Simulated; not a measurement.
Entries from a set of simulations; values are calculated unless marked as measured.

### ScCd2Si2: relaxing a made-up structure

It takes space group I4/mmm (No. 139, tetragonal). The conventional cell has a = 4.065 Å, b = 4.065 Å, c = 12.187 Å, α = 90.00°, β = 90.00°, γ = 90.00°. Cd has 4 Si at 2.78 Å and 4 Cd at 2.87 Å nearest. Nearest to Sc lie 8 Si at 3.09 Å. Nearest to Si lie 1 Si at 2.29 Å and 4 Cd at 2.78 Å and 4 Sc at 3.09 Å. Farther neighbours are not listed.

```yaml
method: DFT, PBE, plane-wave PAW, files of the set soft_1, scalar-relativistic, no spin, cell and ions relaxed at zero pressure; PAW set soft_1 (and 1 further level or step)
program: unnamed code
settings_of_one_run: cutoff 420 eV, 9×9×9 k-mesh, Fermi-Dirac occupations, smearing width 0.05 eV, PAW set soft 1
cost: 2 runs, 34 s in all on 4 threads of Arm Neoverse V2, shared host (the runs of this entry)
notes: Bands cross the Fermi level, so it is a metal or semimetal at this level. The electron count is odd, which forces that without spin polarisation or a larger cell.
space_group_relaxed: I4/mmm
conventional_cell: a = 4.065, b = 4.065, c = 12.187 Å; α = 90.0°, β = 90.0°, γ = 90.0°
volume_per_atom: 20.14 Å³ (guess 18.93)
```

ScCd2Si2 relaxes to I4/mmm with a = 4.065, b = 4.065 and c = 12.187 Å. The guessed volume was 6 % too small.

[Logs are printed without paths, hosts, clocks, repeated set-up lines and the standing remarks that a program may print on its own settings, such as how far it seeks lower states.]

[Hosts, paths, dates, database ids (printed as entryN), source tags and the programs' standing remarks are cut or masked in the printed files.]
